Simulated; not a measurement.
**CCH3 on Nb(110), longbridge start, 2x2 cell: work function, bands and core levels**

What would XPS and UPS show for CCH3 on Nb(110), longbridge start, 2x2 cell?

Method: DFT, PBE, plane-wave PAW, default files, scalar-relativistic.

### Step 1. The structure

The cell holds 4 atoms: 4 Nb. Its edges and angles: a = 3.310 Å, b = 2.867 Å, c = 22.022 Å, α = 90.0°, β = 90.0°, γ = 54.7°. It derives from Nb. Vacuum lies along c.

### Step 2. The clean face

The clean face is the reference for what the added atoms change.

The input, input.yaml:

```yaml
crystal:
  lattice:
    - [3.31, 0.0, 0.0]
    - [1.655, 2.3405234457, 0.0]
    - [0.0, 0.0, 22.0215703372]
  atoms:
    - { symbol: Nb, position: [0.0, 0.0, 0.659424833] }
    - { symbol: Nb, position: [0.5, 0.0, 0.553141611] }
    - { symbol: Nb, position: [0.0, 0.0, 0.446858389] }
    - { symbol: Nb, position: [0.5, 0.0, 0.340575167] }
kpoints:
  mp_grid: { grid: [16, 16, 1] }
scf:
  occupations: { method: fermi_dirac, width: 0.05 }
  n_extra_bands: 12
hamiltonian:
  xc: pbe
  pseudopotentials: { kind: paw }
output:
  forces: true
  write_potential: true
  volumetric_format: []
  dos:
    projected: true
    de: 0.05
    e_range: [-30, 12]
    method: { smearing: { sigma: 0.1, scheme: gaussian } }
efield:
  axis: 3
  dipole_correction: true
relax:
  f_tol: 0.03
  max_steps: 50
  constraints: [{ sites: [2, 3] }]
```

Run with:

```sh
> dft run input.yaml --threads 8 --pin off --max-ram 20480MiB --backend cpu --events-out ev --progress --plain --runs-dir out
```

Numbers of over 12 decimals in the logs are rounded to 6 here.

The program printed:

```text
scf.n_extra_bands = 12 over 26 filled bands (N_el = 52.0): the run solves 38 bands
Engine: dft, x86_64-unknown-linux-gnu
Pseudopotentials: kind: paw
Pseudopotential: Nb, paw, valence charge 13, recommended cutoff 420 eV (normal), Nb.paw
Functional definition: PBE
  parameter kappa = 0.804
  parameter beta = 0.066725
  exchange = pbe_x(kappa = kappa, mu = beta*pi^2/3)
  correlation = pbe_c(beta = beta)
Crystal: 4 atoms, lattice volume = 170.604 Å³
Basis set: ecut = 420 eV, 3347 PW (Γ), exchange–correlation on 48×40×300 points (8 copies of the dense FFT grid, shifted against one another)
Bands: 38, of which v1, the nominal top of the filled ones, is band 26 counted from 1 (25 counted from 0)
Symmetry: 4 space group operations
k-points: 73 of 256
Non-local potential: Nb, projectors of the file, l = 0: 3, l = 1: 2, l = 2: 2, l = 3: 1
PAW form: soft (Blöchl's): semilocal exchange-correlation on the pseudo side does not see the compensation charge
PAW one-centre angular grid: Nb, 590 points (default); XC on 64 Gauss nodes
Initial density: superposition of atomic densities (neutral atoms: chi_scale 0, normalization atom), corrected by the library's trained network
Initial wavefunctions: pseudopotential atomic-orbital guess
Functional: x = pbe(κ = 0.804, μ = 0.219515), c = pbe(β = 0.066725)
SCF iter   1: F=—  HF=-18207.215434 eV  |F-HF|=—  |Δ(HF+E_count)|=         —  Δρ=1.05e-2  dr2=3.48e0  ethr=1.77e-3  p=0.000 e·Å  D=1.77e-13 V/Å  ΔV_dip=-0.00 eV  dr2_dipole=2.90e-6  V_vac-E_F(+/−)=4.88/4.88 eV  ⟨swp⟩=7.4  Hψ=11995  notcnv=0  defer=36
efield: sawtooth ramp at fractional position 0.9500 (placed from the atoms, in the widest stretch of the axis that holds none; the zero of the levels goes with the place), width 0.1000; the density the first Hamiltonian is built on has a dipole p = 0.000 e·Å; the dipole correction subtracts the counter field D = 1.77e-13 V/Å, which shifts the + side's vacuum level by -0.00 eV against the − side's; the planar-averaged density in the ramp window peaks in size at 2.9e-5 e/Å³
preconditioner: auto → LDOS  [metal: Δε(μ)=0.003 eV  Ē_g=4.469 eV  σ=0.050 eV  W_gap=0.01  n_scr=14 (ndim 8)  ℏωp=12.7 eV  f_vac=0.492  D(μ)=4.91/eV (n_scr^D=16)  β→1.0]
SCF iter   2: F=—  HF=-18207.107962 eV  |F-HF|=—  |Δ(HF+E_count)|=   1.07e-1  Δρ=3.13e-3  dr2=1.68e-1  ethr=1.77e-3  p=-0.000 e·Å  D=-4.56e-7 V/Å  ΔV_dip=0.00 eV  dr2_dipole=1.10e-6  V_vac-E_F(+/−)=4.48/4.48 eV  ⟨swp⟩=1.9  Hψ=3644  notcnv=0  defer=169
SCF iter   3: F=—  HF=-18207.104220 eV  |F-HF|=—  |Δ(HF+E_count)|=   3.74e-3  Δρ=7.89e-4  dr2=1.03e-2  ethr=3.22e-4  p=-0.000 e·Å  D=-2.34e-6 V/Å  ΔV_dip=0.00 eV  dr2_dipole=1.98e-7  V_vac-E_F(+/−)=4.55/4.55 eV  ⟨swp⟩=2.0  Hψ=3087  notcnv=0  defer=239
SCF iter   4: F=—  HF=-18207.103559 eV  |F-HF|=—  |Δ(HF+E_count)|=   6.61e-4  Δρ=1.85e-4  dr2=1.20e-4  ethr=1.97e-5  p=0.000 e·Å  D=6.82e-7 V/Å  ΔV_dip=-0.00 eV  dr2_dipole=3.05e-9  V_vac-E_F(+/−)=4.53/4.53 eV  ⟨swp⟩=2.0  Hψ=3257  notcnv=0  defer=240
iter 5 did not close the SCF: its close was put off for the readings that it lacked (scf_convergence_deferred on its scf_iter line)
SCF iter   5: F=-18207.103558 eV  HF=-18207.103557 eV  |F-HF|=1.06e-6  |Δ(HF+E_count)|=   2.18e-6  Δρ=3.83e-5  dr2=4.32e-6  ethr=2.30e-7  p=0.000 e·Å  D=3.84e-7 V/Å  ΔV_dip=-0.00 eV  dr2_dipole=1.74e-10  V_vac-E_F(+/−)=4.53/4.53 eV  ⟨swp⟩=2.0  Hψ=3462  notcnv=0  defer=238
SCF iter   6: F=-18207.103560 eV  HF=-18207.103561 eV  |F-HF|=5.83e-7  |Δ(HF+E_count)|=   3.66e-6  Δρ=1.23e-5  dr2=1.02e-6  ethr=8.30e-9  p=0.000 e·Å  D=3.02e-7 V/Å  ΔV_dip=-0.00 eV  dr2_dipole=1.83e-12  V_vac-E_F(+/−)=4.53/4.53 eV  ⟨swp⟩=13.8  Hψ=23641  notcnv=0
SCF 1 converged in 6 iterations: F = -18207.103560 eV  dr2 = 1.02e-6
  greatest PAW one-centre occupation: 0.998 electrons in one spin orbital (limit 2), on the Nb atom at site 1 (counted from 0), in its partial waves of l = 0
relax step   1: F+E_penalty+E_count = -18207.10356019 eV  Δ(F+E_penalty+E_count) = +0.000e0 eV  max|allowed force component| = 4.081e-1 eV/Å  Δτ_max = 0.0000 Å  (6 SCF iters, dr2 threshold 2.25e-5 eV, accepted)
Initial density: handed on by an earlier stage of this run
Initial wavefunctions: those handed on with the density
iter 1 solved again at ethr=1.91e-3 eV; its pass at ethr=3.10e-3 eV (dr2=9.96e-1 eV) is discarded
SCF iter   1: F=—  HF=-18207.172204 eV  |F-HF|=—  |Δ(HF+E_count)|=         —  Δρ=1.13e-2  dr2=9.46e-1  ethr=1.91e-3  p=0.000 e·Å  D=2.71e-7 V/Å  ΔV_dip=-0.00 eV  dr2_dipole=9.20e-3  V_vac-E_F(+/−)=4.57/4.57 eV  ⟨swp⟩=1.0  Hψ=10262  notcnv=0  defer=191
efield: sawtooth ramp at fractional position 0.9500 (handed on by an earlier solve), width 0.1000; the density the first Hamiltonian is built on has a dipole p = 0.000 e·Å; the dipole correction subtracts the counter field D = 2.71e-7 V/Å, which shifts the + side's vacuum level by -0.00 eV against the − side's; the planar-averaged density in the ramp window peaks in size at 8.9e-6 e/Å³
preconditioner: auto → LDOS  [metal: Δε(μ)=0.016 eV  Ē_g=4.562 eV  σ=0.050 eV  W_gap=0.08  n_scr=14 (ndim 8)  ℏωp=12.7 eV  f_vac=0.498  D(μ)=4.79/eV (n_scr^D=14)  β→1.0]
SCF iter   2: F=—  HF=-18207.121776 eV  |F-HF|=—  |Δ(HF+E_count)|=   5.04e-2  Δρ=5.05e-3  dr2=1.87e-1  ethr=1.82e-3  p=0.012 e·Å  D=1.24e-2 V/Å  ΔV_dip=-0.27 eV  dr2_dipole=1.62e-3  V_vac-E_F(+/−)=4.26/4.53 eV  ⟨swp⟩=2.2  Hψ=3834  notcnv=0  defer=194
SCF iter   3: F=—  HF=-18207.107788 eV  |F-HF|=—  |Δ(HF+E_count)|=   1.40e-2  Δρ=1.83e-3  dr2=2.53e-2  ethr=3.59e-4  p=0.005 e·Å  D=4.81e-3 V/Å  ΔV_dip=-0.11 eV  dr2_dipole=1.66e-3  V_vac-E_F(+/−)=4.44/4.55 eV  ⟨swp⟩=2.8  Hψ=4238  notcnv=0  defer=235
SCF iter   4: F=—  HF=-18207.104442 eV  |F-HF|=—  |Δ(HF+E_count)|=   3.35e-3  Δρ=3.85e-4  dr2=5.27e-4  ethr=4.86e-5  p=0.005 e·Å  D=5.75e-3 V/Å  ΔV_dip=-0.13 eV  dr2_dipole=1.27e-5  V_vac-E_F(+/−)=4.42/4.54 eV  ⟨swp⟩=2.4  Hψ=4315  notcnv=0  defer=248
SCF iter   5: F=—  HF=-18207.104356 eV  |F-HF|=—  |Δ(HF+E_count)|=   8.55e-5  Δρ=1.10e-4  dr2=3.97e-5  ethr=1.01e-6  p=0.005 e·Å  D=5.71e-3 V/Å  ΔV_dip=-0.13 eV  dr2_dipole=2.86e-6  V_vac-E_F(+/−)=4.42/4.54 eV  ⟨swp⟩=2.5  Hψ=3863  notcnv=0  defer=249
SCF iter   6: F=-18207.104366 eV  HF=-18207.104372 eV  |F-HF|=5.31e-6  |Δ(HF+E_count)|=   1.54e-5  Δρ=3.19e-5  dr2=6.20e-6  ethr=2.00e-8  p=0.005 e·Å  D=5.53e-3 V/Å  ΔV_dip=-0.12 eV  dr2_dipole=2.10e-6  V_vac-E_F(+/−)=4.42/4.54 eV  ⟨swp⟩=17.6  Hψ=24647  notcnv=0
SCF 2 converged in 6 iterations: F = -18207.104366 eV  dr2 = 6.20e-6
  Residual-converged pass: ⟨swp⟩=1.0  Hψ=3066  notcnv=0  max |occ|·‖R‖ = 7.0e-9 eV (tolerance 1.0e-8 eV)  dr2=6.20e-6  dr2_onsite=3.36e-8  max |Δocc| = 2.7e-10
relax step   2: F+E_penalty+E_count = -18207.10436627 eV  Δ(F+E_penalty+E_count) = -8.061e-4 eV  max|allowed force component| = 5.159e-1 eV/Å  Δτ_max = 0.1926 Å  (6 SCF iters, dr2 threshold 1.04e-5 eV, accepted)
iter 1 solved again at ethr=4.84e-4 eV; its pass at ethr=3.10e-3 eV (dr2=2.52e-1 eV) is discarded
SCF iter   1: F=—  HF=-18207.143813 eV  |F-HF|=—  |Δ(HF+E_count)|=         —  Δρ=5.45e-3  dr2=2.55e-1  ethr=4.84e-4  p=0.005 e·Å  D=5.53e-3 V/Å  ΔV_dip=-0.12 eV  dr2_dipole=3.56e-3  V_vac-E_F(+/−)=4.40/4.52 eV  ⟨swp⟩=1.5  Hψ=9172  notcnv=0  defer=232
efield: sawtooth ramp at fractional position 0.9500 (handed on by an earlier solve), width 0.1000; the density the first Hamiltonian is built on has a dipole p = 0.005 e·Å; the dipole correction subtracts the counter field D = 5.53e-3 V/Å, which shifts the + side's vacuum level by -0.12 eV against the − side's; the planar-averaged density in the ramp window peaks in size at 6.3e-6 e/Å³
preconditioner: auto → LDOS  [metal: Δε(μ)=0.012 eV  Ē_g=4.486 eV  σ=0.050 eV  W_gap=0.06  n_scr=14 (ndim 8)  ℏωp=12.7 eV  f_vac=0.494  D(μ)=5.45/eV (n_scr^D=36)  β→1.0]
SCF iter   2: F=—  HF=-18207.130359 eV  |F-HF|=—  |Δ(HF+E_count)|=   1.35e-2  Δρ=1.94e-3  dr2=1.78e-2  ethr=4.84e-4  p=-0.000 e·Å  D=-1.48e-4 V/Å  ΔV_dip=0.00 eV  dr2_dipole=6.94e-6  V_vac-E_F(+/−)=4.55/4.55 eV  ⟨swp⟩=2.2  Hψ=3440  notcnv=0  defer=232
SCF iter   3: F=—  HF=-18207.129132 eV  |F-HF|=—  |Δ(HF+E_count)|=   1.23e-3  Δρ=9.44e-4  dr2=7.11e-3  ethr=3.42e-5  p=0.003 e·Å  D=3.26e-3 V/Å  ΔV_dip=-0.07 eV  dr2_dipole=8.46e-4  V_vac-E_F(+/−)=4.46/4.54 eV  ⟨swp⟩=3.3  Hψ=5442  notcnv=0  defer=234
SCF iter   4: F=—  HF=-18207.128123 eV  |F-HF|=—  |Δ(HF+E_count)|=   1.01e-3  Δρ=2.94e-4  dr2=6.74e-4  ethr=1.37e-5  p=0.003 e·Å  D=2.72e-3 V/Å  ΔV_dip=-0.06 eV  dr2_dipole=9.12e-5  V_vac-E_F(+/−)=4.48/4.54 eV  ⟨swp⟩=1.9  Hψ=3340  notcnv=0  defer=235
SCF iter   5: F=—  HF=-18207.128085 eV  |F-HF|=—  |Δ(HF+E_count)|=   3.77e-5  Δρ=5.31e-5  dr2=2.83e-5  ethr=1.30e-6  p=0.002 e·Å  D=2.55e-3 V/Å  ΔV_dip=-0.06 eV  dr2_dipole=5.80e-6  V_vac-E_F(+/−)=4.48/4.54 eV  ⟨swp⟩=2.1  Hψ=3300  notcnv=0  defer=235
SCF iter   6: F=-18207.128085 eV  HF=-18207.128086 eV  |F-HF|=8.03e-7  |Δ(HF+E_count)|=   5.49e-7  Δρ=1.38e-5  dr2=1.02e-6  ethr=3.20e-8  p=0.002 e·Å  D=2.60e-3 V/Å  ΔV_dip=-0.06 eV  dr2_dipole=3.11e-7  V_vac-E_F(+/−)=4.48/4.54 eV  ⟨swp⟩=16.8  Hψ=23306  notcnv=0
SCF 3 converged in 6 iterations: F = -18207.128085 eV  dr2 = 1.02e-6
relax step   3: F+E_penalty+E_count = -18207.12808502 eV  Δ(F+E_penalty+E_count) = -2.372e-2 eV  max|allowed force component| = 1.889e-2 eV/Å  Δτ_max = 0.0912 Å  (6 SCF iters, dr2 threshold 1.66e-5 eV, accepted)
iter 1 solved again at ethr=1.95e-9 eV; its pass at ethr=3.10e-3 eV (dr2=1.01e-6 eV) is discarded
SCF iter   1: F=—  HF=-18207.128060 eV  |F-HF|=—  |Δ(HF+E_count)|=         —  Δρ=1.38e-5  dr2=1.01e-6  ethr=1.95e-9  p=0.002 e·Å  D=2.60e-3 V/Å  ΔV_dip=-0.06 eV  dr2_dipole=3.10e-7  V_vac-E_F(+/−)=4.48/4.54 eV  ⟨swp⟩=1.0  Hψ=7300  notcnv=0
efield: sawtooth ramp at fractional position 0.9500 (handed on by an earlier solve), width 0.1000; the density the first Hamiltonian is built on has a dipole p = 0.002 e·Å; the dipole correction subtracts the counter field D = 2.60e-3 V/Å, which shifts the + side's vacuum level by -0.06 eV against the − side's; the planar-averaged density in the ramp window peaks in size at 6.4e-6 e/Å³
preconditioner: auto → LDOS  [metal: Δε(μ)=0.029 eV  Ē_g=4.486 eV  σ=0.050 eV  W_gap=0.14  n_scr=14 (ndim 8)  ℏωp=12.7 eV  f_vac=0.494  D(μ)=5.21/eV (n_scr^D=28)  β→1.0]
SCF iter   2: F=—  HF=-18207.128086 eV  |F-HF|=—  |Δ(HF+E_count)|=   2.62e-5  Δρ=9.91e-6  dr2=6.48e-7  ethr=1.95e-9  p=0.002 e·Å  D=2.60e-3 V/Å  ΔV_dip=-0.06 eV  dr2_dipole=8.67e-8  V_vac-E_F(+/−)=4.48/4.54 eV  ⟨swp⟩=2.3  Hψ=4092  notcnv=0
SCF iter   3: F=-18207.128086 eV  HF=-18207.128086 eV  |F-HF|=5.06e-8  |Δ(HF+E_count)|=   3.89e-8  Δρ=2.74e-6  dr2=5.69e-8  ethr=1.92e-10  p=0.002 e·Å  D=2.62e-3 V/Å  ΔV_dip=-0.06 eV  dr2_dipole=2.22e-8  V_vac-E_F(+/−)=4.48/4.54 eV  ⟨swp⟩=9.8  Hψ=19806  notcnv=0
SCF 4 converged in 3 iterations: F = -18207.128086 eV  dr2 = 5.69e-8
relax step   4: F+E_penalty+E_count = -18207.12808600 eV  Δ(F+E_penalty+E_count) = -9.785e-7 eV  max|allowed force component| = 1.875e-2 eV/Å  Δτ_max = 0.0000 Å  (3 SCF iters, accepted)
NSCF: frozen V_eff on 73 k-points
the band table was solved once a step of the walk had ended and its energy, with any forces and stress, was formed, with the checks that follow a solve (14235 applications of the Hamiltonian). They found nothing against the state; the energy, forces and stress were not computed again (output.eigenvalues in the input reference)
WARN: The output density's exchange-correlation potential varies sharply where the density is thin. Do not read a vacuum level from v_tot or v_xc, or from such a field of the output density. On a cell that repeats whose density bears no net charge and no dipole along the vacuum's axis use v_es (v_loc + v_h of the components); under efield.dipole_correction with no amplitude use v_es + v_field, which holds any externa [...]
SCF converged after 3 iterations
Free energy (F): -18207.128086 eV
Harris-Foulkes:  -18207.128086 eV  (|F-HF|=5.06e-8)
Internal energy: -18207.084410 eV  (E = F + TS)
E sigma→0 (E₀):  -18207.106248 eV
Entropy (-TS):   -0.043676 eV (-10.919 meV/atom)
Fermi energy:    5.103069 eV
Dipole field:    D = 0.002408 V/Å  (p = 0.002270 e·Å, saw-weighted, corrected)
Work function:   Φ+ = 4.4815 eV   Φ− = 4.5345 eV
Levels:          The Fermi level and band energies are counted from a zero that moves with the ramp; work functions are not
--- Per-component energies (eV) ---
  E_band       = -934.143979
  E_kinetic    = 1574.491829
  E_local      = -42885.475296  (includes V_loc(G=0)·N_el)
  E_nonlocal   = 481.648018
  E_hartree    = 20586.978603
  E_xc         = -699.150896
  E_vxc        = -847.723706  (∫ρ·V_xc dr)
  E_paw        = -12293.976255  (= ΣΔE_a)
  E_vpaw       = -431.038016  (= ΣTr[D̂ρ^β])
  E_aug_tail   = 0.000026  (compensation charges beyond the density's cutoff)
  E_efield     = 0.000003  (sawtooth field / dipole correction)
  E_vefield    = 0.002798  (∫n·V_field dr)
  E_ewald      = 15028.399558
  E_smearing   = -0.043676  (= −TS)
  E_closure    = 0.000000  (closes the sum)
  Σ components = -18207.128086   (vs F -18207.128086, Δ=0.00e0)
--- Forces (eV/Å), atoms counted from 1 ---
  atom   1  Nb     0.00000000     0.00000000     0.01341337
  atom   2  Nb     0.00000000    -0.00000000    -0.01874590
  atom   3  Nb     0.00000000    -0.00000000    -0.44294190
  atom   4  Nb     0.00000000     0.00000000     0.44835748
  max |Σ_I F_I| component: 8.30e-5 eV/Å
--- Band table (eV; the first three rows and the last of 73) ---
  k-point 0: bands = [... 22 lower, 4.5642, 4.6255, 4.7963, 5.1996, 5.3026, 5.6885, 5.7676, 6.8096, ... 8 higher]
  k-point 1: bands = [... 22 lower, 4.6241, 4.7066, 4.8528, 5.2880, 5.3458, 5.5984, 5.6077, 6.3471, ... 8 higher]
  k-point 2: bands = [... 22 lower, 4.5666, 4.9256, 5.0520, 5.1626, 5.2192, 5.4645, 5.5752, 5.7569, ... 8 higher]
  k-point 72: bands = [... 22 lower, 3.9948, 4.4507, 4.5160, 4.5972, 5.1601, 5.1754, 5.3398, 6.8803, ... 8 higher]
--- Relaxed structure (4 steps of the walk, 4 accepted, 0 SCFs on fresh bases) ---
  F+E_penalty+E_count = -18207.12808600 eV   max|allowed force component| = 1.875e-2 eV/Å
  atoms:
    - { symbol: Nb, position: [1.2027481703189394e-18, -2.405496340637879e-18, 0.654819] }
    - { symbol: Nb, position: [0.5, 2.8929810222803085e-19, 0.553696] }
    - { symbol: Nb, position: [0.0, 0.0, 0.446858389] }
    - { symbol: Nb, position: [0.5, 0.0, 0.340575167] }
```

Wall time 4.8 s (8 threads of AMD EPYC 9R45, shared host); peak memory 0.94 GiB.

Step by step:

```tsv
step	energy less that of the first step (eV)	largest force component (eV/Å)
1	0.0000	0.4081
2	-0.0008	0.5159
3	-0.0245	0.0189
4	-0.0245	0.0187
```

Forces are held to the 4 operations that the run works with; a distortion that breaks them can't arise in this run.

The atoms that moved most (Å):

```tsv
atom	dx	dy	dz	length
Nb1	0.000	0.000	-0.101	0.101
Nb2	0.000	0.000	0.012	0.012
```

Final coordinates:

```cif
data_structure
_symmetry_space_group_name_H-M 'P 1'
_symmetry_Int_Tables_number 1
_cell_length_a 3.3100
_cell_length_b 2.8665
_cell_length_c 22.0216
_cell_angle_alpha 90.000
_cell_angle_beta 90.000
_cell_angle_gamma 54.736
_cell_volume 170.60
loop_
_atom_site_label
_atom_site_type_symbol
_atom_site_fract_x
_atom_site_fract_y
_atom_site_fract_z
_atom_site_occupancy
Nb1 Nb 0.00000 0.00000 0.65482 1
Nb2 Nb 0.50000 0.00000 0.55370 1
Nb3 Nb 0.00000 0.00000 0.44686 1
Nb4 Nb 0.50000 0.00000 0.34058 1
```

This step gave:

* free energy: -18207.1281 eV
* energy at zero smearing: -18207.1062 eV
* smearing term TS: 0.04368 eV
* Fermi energy: 5.103 eV
* symmetry operations: 4
* zero of energy: Fermi level
* share of occupied states in no projected shell: 0.0074 of the occupied states in the window
* DOS at the Fermi level: 5.204 states/eV/cell
* work function, upper face: 4.479 eV
* work function, lower face: 4.537 eV

Simulated valence spectra by photon energy, shown to 13 eV, since a deeper line would dwarf them at some energies; the 100 % can be that line's tail at the edge; this run's widths, added to any smearing of the DOS itself: Gaussian 0.35 eV, Lorentzian 0.1 eV plus 0.03 an eV of depth. The intensity by binding energy, zero at the Fermi level; values in % of the maximum within 13 eV:

```tsv
binding energy (eV)	21.2 eV	60 eV	250 eV	1486.7 eV	5950 eV
-1.0	1.32	1.38	1.35	1.40	1.69
-0.5	3.19	3.30	3.24	3.31	3.82
0.0	40.9	42.2	41.3	41.9	47.0
0.5	86.3	89.6	87.3	88.4	99.6
1.0	86.0	87.4	86.3	86.5	87.7
1.5	94.0	94.4	94.1	93.7	90.6
2.0	53.4	54.2	53.7	54.2	57.8
2.5	66.9	68.8	68.0	69.5	84.2
3.0	49.3	51.7	50.8	52.7	73.2
3.5	25.3	27.6	26.8	28.9	50.5
4.0	4.76	6.22	5.70	7.32	22.1
4.5	1.84	2.85	2.50	3.69	14.2
5.0	0.941	1.56	1.36	2.12	8.73
5.5	0.597	0.948	0.835	1.28	4.97
6.0	0.419	0.524	0.488	0.623	1.54
6.5	0.319	0.390	0.365	0.459	0.988
7.0	0.253	0.314	0.292	0.377	0.801
7.5	0.206	0.263	0.243	0.324	0.703
8.0	0.171	0.227	0.208	0.288	0.645
8.5	0.145	0.201	0.181	0.263	0.610
9.0	0.124	0.181	0.161	0.245	0.590
9.5	0.108	0.165	0.145	0.232	0.580
10.0	0.0946	0.154	0.133	0.223	0.578
10.5	0.0836	0.145	0.124	0.217	0.582
11.0	0.0745	0.138	0.116	0.214	0.591
11.5	-	0.133	0.110	0.213	0.605
12.0	-	0.130	0.106	0.214	0.623
12.5	-	0.128	0.103	0.216	0.646
```

Maxima picked by a test of local sharpness, so broad peaks and shoulders can be missing; peaks within 0.45 eV of a curve's cut are left out. Valence peaks, by row:

```tsv
photon energy (eV)	binding energy (eV)	height (% of the maximum within 13 eV)	main shell	its share (%)
21.2	2.5	67.1	Nb 4d	99.88
21.2	1.35	100	Nb 4d	99.96
21.2	0.5	86.48	Nb 4d	99.89
60	2.55	69.05	Nb 4d	96.99
60	1.35	100	Nb 4d	99.42
60	0.5	89.85	Nb 4d	97.88
250	2.5	68.2	Nb 4d	98.04
250	1.35	100	Nb 4d	99.6
250	0.5	87.55	Nb 4d	98.55
1487	2.5	69.79	Nb 4d	94.71
1487	1.35	100	Nb 4d	98.9
1487	0.5	88.68	Nb 4d	96.1
5950	2.6	85.5	Nb 4d	69.38
5950	1.35	97.07	Nb 4d	93.18
5950	0.5	100	Nb 4d	77.95
```

From the Fermi level. Planar mean, electrostatic potential against z:

```tsv
z (Å)	planar mean, electrostatic potential (eV)
0.0	4.51
0.5	4.52
1.0	4.53
1.5	4.54
2.0	4.54
2.5	4.54
3.0	4.54
3.5	4.53
4.0	4.51
4.5	4.47
5.0	4.31
5.5	3.84
6.0	2.46
6.5	-1.64
7.0	-13.3
7.5	-21.6
8.0	-12.9
8.5	-1.81
9.0	-4.12
9.5	-17.0
10.0	-20.4
10.5	-8.39
11.0	-1.02
11.5	-7.48
12.0	-19.8
12.5	-17.8
13.0	-5.12
13.5	-3.20
14.0	-15.1
14.5	-21.4
15.0	-11.1
15.5	-0.662
16.0	2.75
16.5	3.90
17.0	4.29
17.5	4.42
18.0	4.46
18.5	4.47
19.0	4.48
19.5	4.48
20.0	4.48
20.5	4.48
21.0	4.48
21.5	4.49
```

The spectra weight each projected shell by its atomic cross section (Dirac–Hartree–Slater) and angular factor, for unpolarised light with the analyser at 54.7° from the beam. Broadening, on top of any smearing of the DOS itself: a Gaussian of 0.35 eV and a Lorentzian of 0.1 eV plus 0.03 times the binding energy (full widths), Fermi edge at 20 K. Each atom is damped by exp[−depth/(λ cos θ)], θ = 30° from the normal, λ from the universal curve. Curves are cut 10 eV under the photon energy, above any shell that the free atom's threshold puts out of reach, or at the lower edge of the window: 11.2 eV at 21.2 eV, 30 eV at 60 eV, 30 eV at 250 eV, 30 eV at 1486.7 eV and 30 eV at 5950 eV. Dipole terms alone, which is rough above 3 keV; no background, satellites or final-state effects.

Share of each shell in the spectrum's area (%), by photon energy:

```tsv
shell	21.2 eV	60 eV	250 eV	1486.7 eV	5950 eV
Nb 5s	0.1	2.1	1.6	3.1	9.8
Nb 4p	0.0	21.3	15.4	37.7	64.2
Nb 4d	99.9	76.5	83.0	59.1	25.7
```

The window's lower edge cuts through Nb 4p, so the shares at energies that reach it are artefacts of the cut.

Cross sections used, in Mb an electron:

```tsv
shell	21.2 eV	60 eV	250 eV	1486.7 eV	5950 eV
Nb 5s	0.024	0.022	0.0038	2.0e-4	1.3e-5
Nb 4p	-	0.25	0.041	0.0026	9.4e-5
Nb 4d	5.1	0.14	0.034	6.5e-4	5.9e-6
```

At the Fermi level the DOS is 5.20 states/eV a cell, and on the broadened curves Nb 4d holds 85 % of the total there.

(Continued in part 2 of 5.)

[Logs are printed without paths, hosts, clocks, repeated set-up lines and the standing remarks that a program may print on its own settings, such as how far it seeks lower states.]

[Hosts, paths, dates, database ids (printed as entryN), source tags and the programs' standing remarks are cut or masked in the printed files.]

[Maps of the electrostatic potential energy from the program leave out the sawtooth potential of an applied field or a dipole correction, so their vacuum need not be flat; work functions include it.]
